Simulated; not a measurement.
# The 1T-SiSTe bilayer (AA) under a gate, part 2 of 3

Aim: charge, voltage and capacitance of the 1T-SiSTe bilayer (AA) in a field-effect set-up.

Plane-wave DFT, PBEsol-D3(BJ), built-in PAW (the session's first sound run).

So far. Step 2 (Relaxing the slab): The lattice constant a goes from 3.361 to 3.446 Å.

## (3) Gated layer, added electrons 0, start network

The slab is cut off from its images along the normal. A charged sheet stands for each gate, the layer takes the opposite charge, and a barrier ahead of the sheet keeps electrons from leaking to it. The uncharged case sets the zero; a dense mesh is needed because few carriers fill a small part of the zone.

The cell differs from the one that the last finished run ended in (c 46.560 → 46.860 Å).

Input file input.yaml:

```yaml
crystal:
  lattice:
    - [3.4456232244, 0.0, 0.0]
    - [-1.7228116122, 2.9839972442, 0.0]
    - [0.0, 0.0, 46.8597392611]
  atoms:
    - { symbol: Te, position: [0.6666666667, 0.3333333333, 0.4033313095] }
    - { symbol: Si, position: [0.0, 0.0, 0.4409292956] }
    - { symbol: S, position: [0.3333333333, 0.6666666667, 0.4674784062] }
    - { symbol: Te, position: [0.6666666667, 0.3333333333, 0.5322169081] }
    - { symbol: Si, position: [0.0, 0.0, 0.5700727016] }
    - { symbol: S, position: [0.3333333333, 0.6666666667, 0.5966686905] }
  periodic: [true, true, false]
  symmetry: { detect: true }
kpoints:
  mp_grid: { grid: [48, 48, 1] }
  band_path:
    path: [[0, 0, 0], [0.5, 0, 0], [0.33333333, 0.33333333, 0], [0, 0, 0]]
    npoints: 16
hamiltonian:
  xc: pbesol
  dispersion: d3bj
scf:
  occupations: { method: fermi_dirac, width: 0.02585 }
  convergence: { dr2_threshold: 1.0e-10 }
output:
  forces: true
  eigenvalues: true
  dos: { projected: true, e_range: [-3, 3], de: 0.01 }
  write_potential: true
  write_density: true
  volumetric_format: npy
  elf: true
external_charges:
  - { charge: 0, barrier: 10, axis: 3, height: 32.46, sigma: 0.25 }
```

Started as:

```console
> dft run input.yaml --threads 4 --pin off --max-ram 12288MiB --backend cpu --events-out ev --progress --plain --runs-dir out
```

Numbers of over 12 decimals in the logs are rounded to 6 here.

Output:

```text
[...]
Crystal: 6 atoms, lattice volume = 481.799 Å³
Basis set: ecut = 420 eV, 9361 PW (Γ), exchange–correlation on 48×48×640 points (8 copies of the dense FFT grid, shifted against one another)
Bands: 32, of which v1, the nominal top of the filled ones, is band 26 counted from 1 (25 counted from 0)
Symmetry: 6 space group operations
[...]
k-points: 217 of 2304 (time reversal used)
[...]
SCF iter   1: F=—  HF=-16818.583093 eV  |F-HF|=—  |Δ(HF+E_count)|=         —  Δρ=2.23e-3  dr2=1.12e-1  ethr=1.77e-3  ⟨swp⟩=19.5  Hψ=63944  notcnv=0
[...]
SCF iter  10: F=-16818.577259 eV  HF=-16818.577259 eV  |F-HF|=1.05e-9  |Δ(HF+E_count)|=   4.02e-9  Δρ=4.61e-8  dr2=2.12e-11  ethr=1.00e-12  ⟨swp⟩=21.6  Hψ=62625  notcnv=0
SCF 1 converged in 10 iterations: F = -16818.577259 eV  dr2 = 2.12e-11
[...]
NSCF: frozen V_eff on 49 k-points
[...]
SCF converged after 10 iterations
Free energy (F): -16818.577259 eV
[...]
Internal energy: -16818.572357 eV  (E = F + TS)
E sigma→0 (E₀):  -16818.574808 eV
Entropy (-TS):   -0.004902 eV (-0.817 meV/atom)
Fermi energy:    -4.600004 eV
[...]
--- Forces (eV/Å), atoms and charges each counted from 1 ---
  atom   1  Te    -0.00000000     0.00000000     0.02154209
  atom   2  Si     0.00000000     0.00000000    -0.01858265
  atom   3  S      0.00000000    -0.00000000    -0.02310886
  atom   4  Te    -0.00000000    -0.00000000    -0.01010427
  atom   5  Si     0.00000000     0.00000000     0.05678990
  atom   6  S      0.00000000     0.00000000    -0.02674989
  external charge   1     0.00000000     0.00000000     0.00021295
  max |Σ_I F_I| component, the external charges' with the atoms': 7.32e-7 eV/Å
--- Band table (eV; the first three rows and the last of 217) ---
  k-point 0: bands = [... 22 lower, -4.0302, -4.0302, -3.9382, -3.9382, -3.6161, -3.1924, -1.3778, -1.1694, ... 2 higher]
  k-point 1: bands = [... 22 lower, -4.1013, -4.0346, -4.0023, -3.9434, -3.5624, -3.1560, -1.3638, -1.1893, ... 2 higher]
  k-point 2: bands = [... 22 lower, -4.2843, -4.1773, -4.0487, -3.9593, -3.4332, -3.0587, -1.3382, -1.2348, ... 2 higher]
  k-point 216: bands = [... 22 lower, -7.7507, -7.0029, -6.9831, -6.2824, -4.6183, -3.8853, -1.3660, -0.6477, ... 2 higher]
```

Wall time 1.9 min (4 threads of Arm Neoverse V2, shared host); peak memory 2.5 GiB; 7.7 min of CPU time.

In the SCF lines HF is the Harris–Foulkes energy and dr2 the Hartree energy of the density residual, in eV; the loop may stop once dr2 is under the threshold and the program's other checks hold. Hψ counts applications of the Hamiltonian.

Numbers from this step:

```
energy at zero smearing                                                             : -16818.5748 eV
potential beyond the upper barrier and gate, less the barrier, from the Fermi level : 4.952 eV
```

Running mean over a fixed 2.8 Å (it still follows the layers) of the planar mean; beyond a gate it holds the 10 eV model barrier. Table of electron's electrostatic potential energy less the Fermi level by z:

```csv
z (Å),electron's electrostatic potential energy less the Fermi level (eV)
4,4.25
5,4.25
6,4.25
7,4.25
8,4.25
9,4.25
10,4.25
11,4.25
12,4.25
13,4.25
14,4.25
15,4.24
16,4.13
17,2.49
18,0.232
19,-3.14
20,-6.09
21,-7.80
22,-4.83
23,-1.42
24,-0.0124
25,-2.89
26,-5.91
27,-7.72
28,-4.87
29,0.264
30,4.27
31,5.18
32,8.30
33,11.9
34,14.8
35,15.0
36,15.0
37,15.0
38,15.0
39,15.0
40,15.0
41,15.0
42,15.0
43,15.0
```

The density of states has structure finer than the step of the table below, so its rows give means over 0.2 eV, whole bins alone (the curve runs from -3 to 1.99 eV). Peaks (eV: height): -2.64: 10.3, -2.50: 6.61, -2.14: 6.98, -2.05: 8.84, -1.71: 10.5, 0.40: 3.94, 0.74: 3.80.

Density of states against energy, zero at the Fermi level; means over each step:

```csv
energy (eV),density of states (states/eV a cell)
-2.8,2.71
-2.6,6.07
-2.4,3.00
-2.2,4.19
-2.0,3.36
-1.8,5.12
-1.6,2.75
-1.4,1.95
-1.2,1.89
-1.0,1.96
-0.8,1.96
-0.6,1.71
-0.4,1.94
-0.2,1.95
0.0,2.18
0.2,2.55
0.4,3.18
0.6,2.45
0.8,2.30
1.0,1.60
1.2,1.46
1.4,1.46
1.6,1.67
1.8,1.80
```

Projected DOS per atom over height of the atomic layer and energy from the Fermi level. Layers: Te Si S Te Si S from below.

Ten even steps from '0' (0.08 states/eV) to '9' (1.61 states/eV), each cell a mean:
```
000021
021010
010010
010010
110110
121221
321321
321321
210210
210210
210210
200300
300300
300300
300300
301401
805905
403503
503704
603404
915616
202102
```
Columns: height of the atomic layer (Å) from 18.9 to 28.0 (not evenly spaced); rows upwards: energy from the Fermi level (eV) from -2.98 to 1.97.

The electronic bands at the labelled points (eV, zero at the Fermi level):

```csv
point,band 23,band 24,band 25,band 26,band 27,band 28,band 29,band 30
Γ,0.57,0.57,0.66,0.66,0.98,1.41,3.22,3.43
halfway,-2.72,-1.77,-0.25,-0.09,0.64,0.98,3.12,3.56
M,-2.69,-2.21,-1.00,-0.88,-0.80,-0.51,2.41,2.62
halfway,-2.71,-2.47,-2.19,-1.89,0.40,0.46,3.29,3.34
K,-3.15,-2.40,-2.38,-1.68,-0.02,0.71,3.23,3.95
halfway,-2.61,-2.16,-1.40,-1.12,1.57,1.69,3.29,3.50
Γ,0.57,0.57,0.66,0.66,0.98,1.41,3.22,3.43
```

Force by atom:

```
atom  x (eV/Å)  y (eV/Å)  z (eV/Å)    size
 Te1    0.0000    0.0000    0.0215  0.0215
 Si2    0.0000    0.0000   -0.0186  0.0186
  S3    0.0000    0.0000   -0.0231  0.0231
 Te4    0.0000    0.0000   -0.0101  0.0101
 Si5    0.0000    0.0000    0.0568  0.0568
  S6    0.0000    0.0000   -0.0267  0.0267
```

ELF in the ca plane at fractional y = 0.000, with atoms of Si within 0.2 Å of it. It is the smooth field of the valence electrons, not physical close to the nuclei.

Values, 5 rows by 16 columns, each cell a mean:
```
0.00 0.00 0.00 0.00 0.00 0.04 0.16 0.32 0.53 0.46 0.23 0.03 0.14 0.30 0.55 0.45
0.00 0.00 0.00 0.00 0.02 0.23 0.56 0.53 0.51 0.56 0.59 0.16 0.47 0.53 0.52 0.55
0.00 0.00 0.00 0.00 0.03 0.35 0.65 0.51 0.33 0.46 0.72 0.24 0.56 0.51 0.35 0.42
0.00 0.00 0.00 0.00 0.01 0.16 0.46 0.51 0.57 0.59 0.49 0.12 0.39 0.50 0.58 0.58
0.00 0.00 0.00 0.00 0.00 0.03 0.09 0.26 0.48 0.40 0.18 0.02 0.08 0.24 0.49 0.40
```
Columns run along c (16.0 Å, from fractional 0.25 to 0.59 of the cell), rows up along a (3.4 Å). Atoms in or near the plane, at fractional coordinates: Si at (0.44, 0.00), Si at (0.57, 0.00).

Valence density in the ca plane at fractional y = 0.000, with atoms of Si within 0.2 Å of it. It is the smooth field of the valence electrons, not physical close to the nuclei.

Ten even steps from '0' (0.00 e/Å³) to '9' (0.55 e/Å³), each cell a mean:
```
00000000000000000012246523542100001123564245
00000000000000000123456666653110011234566666
00000000000000001245665555665311013466555556
00000000000000001368874334577521124798643346
00000000000000001479974323577531125899643346
00000000000000001357765444566421123677644456
00000000000000000234556666654210012345566666
00000000000000000112346645642100001223576456
00000000000000000011246412442100000113563135
```
Columns run along c (16.0 Å, from fractional 0.25 to 0.59 of the cell), rows up along a (3.4 Å). Atoms in or near the plane, at fractional coordinates: Si at (0.44, 0.00), Si at (0.57, 0.00).

Electrostatic potential energy in the ca plane at fractional y = 0.000, with atoms of Si within 0.2 Å of it. With pseudopotentials it is smooth inside the atoms' cores, unlike the true potential.

Ten even steps from '0' (-55 eV) to '9' (0 eV), each cell a mean:
```
99999999999999999999986100279999999999840004
99999999999999999999998533689999999999874347
99999999999999999988888888889999999888888888
99999999999999999976688999888999998767899998
99999999999999999876678999888899998766899998
99999999999999999987788988888999998877898888
99999999999999999998888766789999999988887678
99999999999999999999987301489999999999862016
99999999999999999999985000279999999999840003
```
Columns run along c (16.0 Å, from fractional 0.25 to 0.59 of the cell; values clipped at the 3rd and 97th percentile), rows up along a (3.4 Å). Atoms in or near the plane, at fractional coordinates: Si at (0.44, 0.00), Si at (0.57, 0.00).

There is no gap.

## (4) Gated layer, added electrons 3×10¹³ per cm², start atoms

input.yaml, the sections that differ from step 3:

```yaml
total_charge: -0.030845
kpoints:
  mp_grid: { grid: [48, 48, 1] }
output:
  forces: true
  eigenvalues: true
  write_potential: true
  write_density: true
  volumetric_format: npy
external_charges:
  - { charge: 0, barrier: 10, axis: 3, height: 32.46, sigma: 0.25 }
  - { charge: 0.030845, axis: 3, height: 33.96, sigma: 0.5 }
# crystal, hamiltonian, scf: as in step 3
```

Output:

```text
[...]
Crystal: 6 atoms, lattice volume = 481.799 Å³
Basis set: ecut = 420 eV, 9361 PW (Γ), exchange–correlation on 48×48×640 points (8 copies of the dense FFT grid, shifted against one another)
Bands: 33, of which v1, the nominal top of the filled ones, is band 26 counted from 1 (25 counted from 0)
Symmetry: 6 space group operations
[...]
k-points: 217 of 2304 (time reversal used)
[...]
SCF iter   1: F=—  HF=-16819.077813 eV  |F-HF|=—  |Δ(HF+E_count)|=         —  Δρ=1.54e-2  dr2=1.99e0  ethr=3.10e-3  ⟨swp⟩=18.6  Hψ=62937  notcnv=0
[...]
SCF iter  11: F=-16818.690197 eV  HF=-16818.690197 eV  |F-HF|=1.58e-9  |Δ(HF+E_count)|=   4.45e-9  Δρ=4.84e-8  dr2=1.12e-11  ethr=1.00e-12  ⟨swp⟩=26.9  Hψ=68197  notcnv=0
SCF 1 converged in 11 iterations: F = -16818.690197 eV  dr2 = 1.12e-11
[...]
SCF converged after 11 iterations
Free energy (F): -16818.690197 eV
[...]
Internal energy: -16818.685091 eV  (E = F + TS)
E sigma→0 (E₀):  -16818.687644 eV
Entropy (-TS):   -0.005106 eV (-0.851 meV/atom)
Fermi energy:    -3.236683 eV
[...]
--- Forces (eV/Å), atoms and charges each counted from 1 ---
  atom   1  Te     0.00000000     0.00000000     0.01835490
  atom   2  Si     0.00000000     0.00000000    -0.01824770
  atom   3  S      0.00000000     0.00000000    -0.01759380
  atom   4  Te    -0.00000000    -0.00000000     0.03714141
  atom   5  Si     0.00000000    -0.00000000    -0.02875340
  atom   6  S      0.00000000    -0.00000000     0.01705660
  external charge   1     0.00000000     0.00000000     0.00041450
  external charge   2     0.00000000     0.00000000    -0.00837197
  max |Σ_I F_I| component, the external charges' with the atoms': 5.37e-7 eV/Å
--- Band table (eV; the first three rows and the last of 217) ---
  k-point 0: bands = [... 22 lower, -2.6668, -2.6668, -2.5831, -2.5831, -2.2767, -1.8666, -0.0152, 0.1848, ... 3 higher]
  k-point 1: bands = [... 22 lower, -2.7384, -2.6712, -2.6473, -2.5884, -2.2222, -1.8301, -0.0014, 0.1645, ... 3 higher]
  k-point 2: bands = [... 22 lower, -2.9217, -2.8225, -2.6853, -2.6045, -2.0920, -1.7329, 0.0235, 0.1170, ... 3 higher]
  k-point 216: bands = [... 22 lower, -6.4132, -5.6759, -5.6320, -4.9323, -3.2701, -2.5422, -0.0177, 0.6726, ... 3 higher]
```

Elapsed: 1.9 min, on 4 threads; peak memory 2.5 GiB.

This step gave:

| Quantity | Value |
| --- | --- |
| energy at zero smearing | -16818.6876 eV |
| potential beyond the upper barrier and gate, less the barrier, from the Fermi level | 2.224 eV |

Against the uncharged case this takes +2.73 V.

## (5) Gated layer, added electrons -3×10¹³ per cm², start atoms

Edit input.yaml of step 4 so:

```diff
@@ -14,3 +14,3 @@
   symmetry: { detect: true }
-total_charge: -0.030845
+total_charge: 0.030845
 kpoints:
@@ -31,2 +31,2 @@
   - { charge: 0, barrier: 10, axis: 3, height: 32.46, sigma: 0.25 }
-  - { charge: 0.030845, axis: 3, height: 33.96, sigma: 0.5 }
+  - { charge: -0.030845, axis: 3, height: 33.96, sigma: 0.5 }
```

Output:

```text
[...]
Crystal: 6 atoms, lattice volume = 481.799 Å³
Basis set: ecut = 420 eV, 9361 PW (Γ), exchange–correlation on 48×48×640 points (8 copies of the dense FFT grid, shifted against one another)
Bands: 32, of which v1, the nominal top of the filled ones, is band 26 counted from 1 (25 counted from 0)
Symmetry: 6 space group operations
[...]
k-points: 217 of 2304 (time reversal used)
[...]
--- Band table (eV; the first three rows and the last of 217) ---
  k-point 0: bands = [... 22 lower, -5.4118, -5.4118, -5.3105, -5.3105, -4.9781, -4.5327, -2.7591, -2.5426, ... 2 higher]
  k-point 1: bands = [... 22 lower, -5.4824, -5.4162, -5.3745, -5.3156, -4.9251, -4.4962, -2.7451, -2.5624, ... 2 higher]
  k-point 2: bands = [... 22 lower, -5.6652, -5.5492, -5.4304, -5.3313, -4.7971, -4.3988, -2.7190, -2.6073, ... 2 higher]
  k-point 216: bands = [... 22 lower, -9.1072, -8.3520, -8.3435, -7.6492, -5.9849, -5.2449, -2.7331, -1.9898, ... 2 higher]
[key lines of the parts left out:]
SCF converged after 11 iterations
Free energy (F): -16818.384307 eV
Fermi energy:    -5.982130 eV
```

Elapsed: 1.9 min, on 4 threads; peak memory 2.5 GiB.

Against the uncharged case this takes -2.76 V.

## (6) Gated layer, added electrons 8×10¹³ per cm², start atoms

Edit input.yaml of step 5 so:

```diff
@@ -14,3 +14,3 @@
   symmetry: { detect: true }
-total_charge: 0.030845
+total_charge: -0.082254
 kpoints:
@@ -31,2 +31,2 @@
   - { charge: 0, barrier: 10, axis: 3, height: 32.46, sigma: 0.25 }
-  - { charge: -0.030845, axis: 3, height: 33.96, sigma: 0.5 }
+  - { charge: 0.082254, axis: 3, height: 33.96, sigma: 0.5 }
```

Output:

```text
[...]
Crystal: 6 atoms, lattice volume = 481.799 Å³
Basis set: ecut = 420 eV, 9361 PW (Γ), exchange–correlation on 48×48×640 points (8 copies of the dense FFT grid, shifted against one another)
Bands: 33, of which v1, the nominal top of the filled ones, is band 26 counted from 1 (25 counted from 0)
Symmetry: 6 space group operations
[...]
k-points: 217 of 2304 (time reversal used)
[...]
--- Band table (eV; the first three rows and the last of 217) ---
  k-point 0: bands = [... 22 lower, -0.4505, -0.4505, -0.3785, -0.3785, -0.1236, 0.2900, 1.4611, 2.2081, ... 3 higher]
  k-point 1: bands = [... 22 lower, -0.5236, -0.4549, -0.4431, -0.3839, -0.0682, 0.3266, 1.4667, 2.2221, ... 3 higher]
  k-point 2: bands = [... 22 lower, -0.7073, -0.6187, -0.4689, -0.4004, 0.0615, 0.4234, 1.4823, 2.2456, ... 3 higher]
  k-point 216: bands = [... 22 lower, -4.2411, -3.5107, -3.4352, -2.7352, -1.0791, -0.3563, 2.1714, 2.8056, ... 3 higher]
[key lines of the parts left out:]
SCF converged after 11 iterations
Free energy (F): -16818.704242 eV
Fermi energy:    -1.020748 eV
```

Elapsed: 1.9 min, on 4 threads; peak memory 2.5 GiB; 7.6 min of CPU time.

Against the uncharged case this takes +7.16 V.

## (7) Gated layer, added electrons -8×10¹³ per cm², start atoms

Edit input.yaml of step 6 so:

```diff
@@ -14,3 +14,3 @@
   symmetry: { detect: true }
-total_charge: -0.082254
+total_charge: 0.082254
 kpoints:
@@ -31,2 +31,2 @@
   - { charge: 0, barrier: 10, axis: 3, height: 32.46, sigma: 0.25 }
-  - { charge: 0.082254, axis: 3, height: 33.96, sigma: 0.5 }
+  - { charge: -0.082254, axis: 3, height: 33.96, sigma: 0.5 }
```

Output:

```text
[...]
Crystal: 6 atoms, lattice volume = 481.799 Å³
Basis set: ecut = 420 eV, 9361 PW (Γ), exchange–correlation on 48×48×640 points (8 copies of the dense FFT grid, shifted against one another)
Bands: 32, of which v1, the nominal top of the filled ones, is band 26 counted from 1 (25 counted from 0)
Symmetry: 6 space group operations
[...]
k-points: 217 of 2304 (time reversal used)
[...]
--- Band table (eV; the first three rows and the last of 217) ---
  k-point 0: bands = [... 22 lower, -7.7463, -7.7463, -7.6267, -7.6267, -7.2861, -6.7901, -5.0930, -4.8649, ... 2 higher]
  k-point 1: bands = [... 22 lower, -7.8162, -7.7508, -7.6905, -7.6317, -7.2344, -6.7537, -5.0789, -4.8847, ... 2 higher]
  k-point 2: bands = [... 22 lower, -7.9987, -7.8648, -7.7650, -7.6470, -7.1084, -6.6561, -5.0520, -4.9292, ... 2 higher]
  k-point 216: bands = [... 22 lower, -11.4025, -10.6646, -10.5993, -9.9556, -8.2945, -7.5390, -5.0443, -4.2647, ... 2 higher]
[key lines of the parts left out:]
SCF converged after 11 iterations
Free energy (F): -16817.882206 eV
Fermi energy:    -8.318312 eV
```

It took 1.9 min on 4 threads; peak memory 2.5 GiB; 7.6 min of CPU time.

Against the uncharged case this takes -7.44 V.

(Part 2 of 3 ends here.)

[Logs are printed without paths, hosts, clocks, repeated set-up lines and the standing remarks that a program may print on its own settings, such as how far it seeks lower states.]

[Hosts, paths, dates, database ids (printed as entryN), source tags and the programs' standing remarks are cut or masked in the printed files.]

[Maps of the electrostatic potential energy from the program leave out the sawtooth potential of an applied field or a dipole correction, so their vacuum need not be flat; planar profiles and work functions include it.]
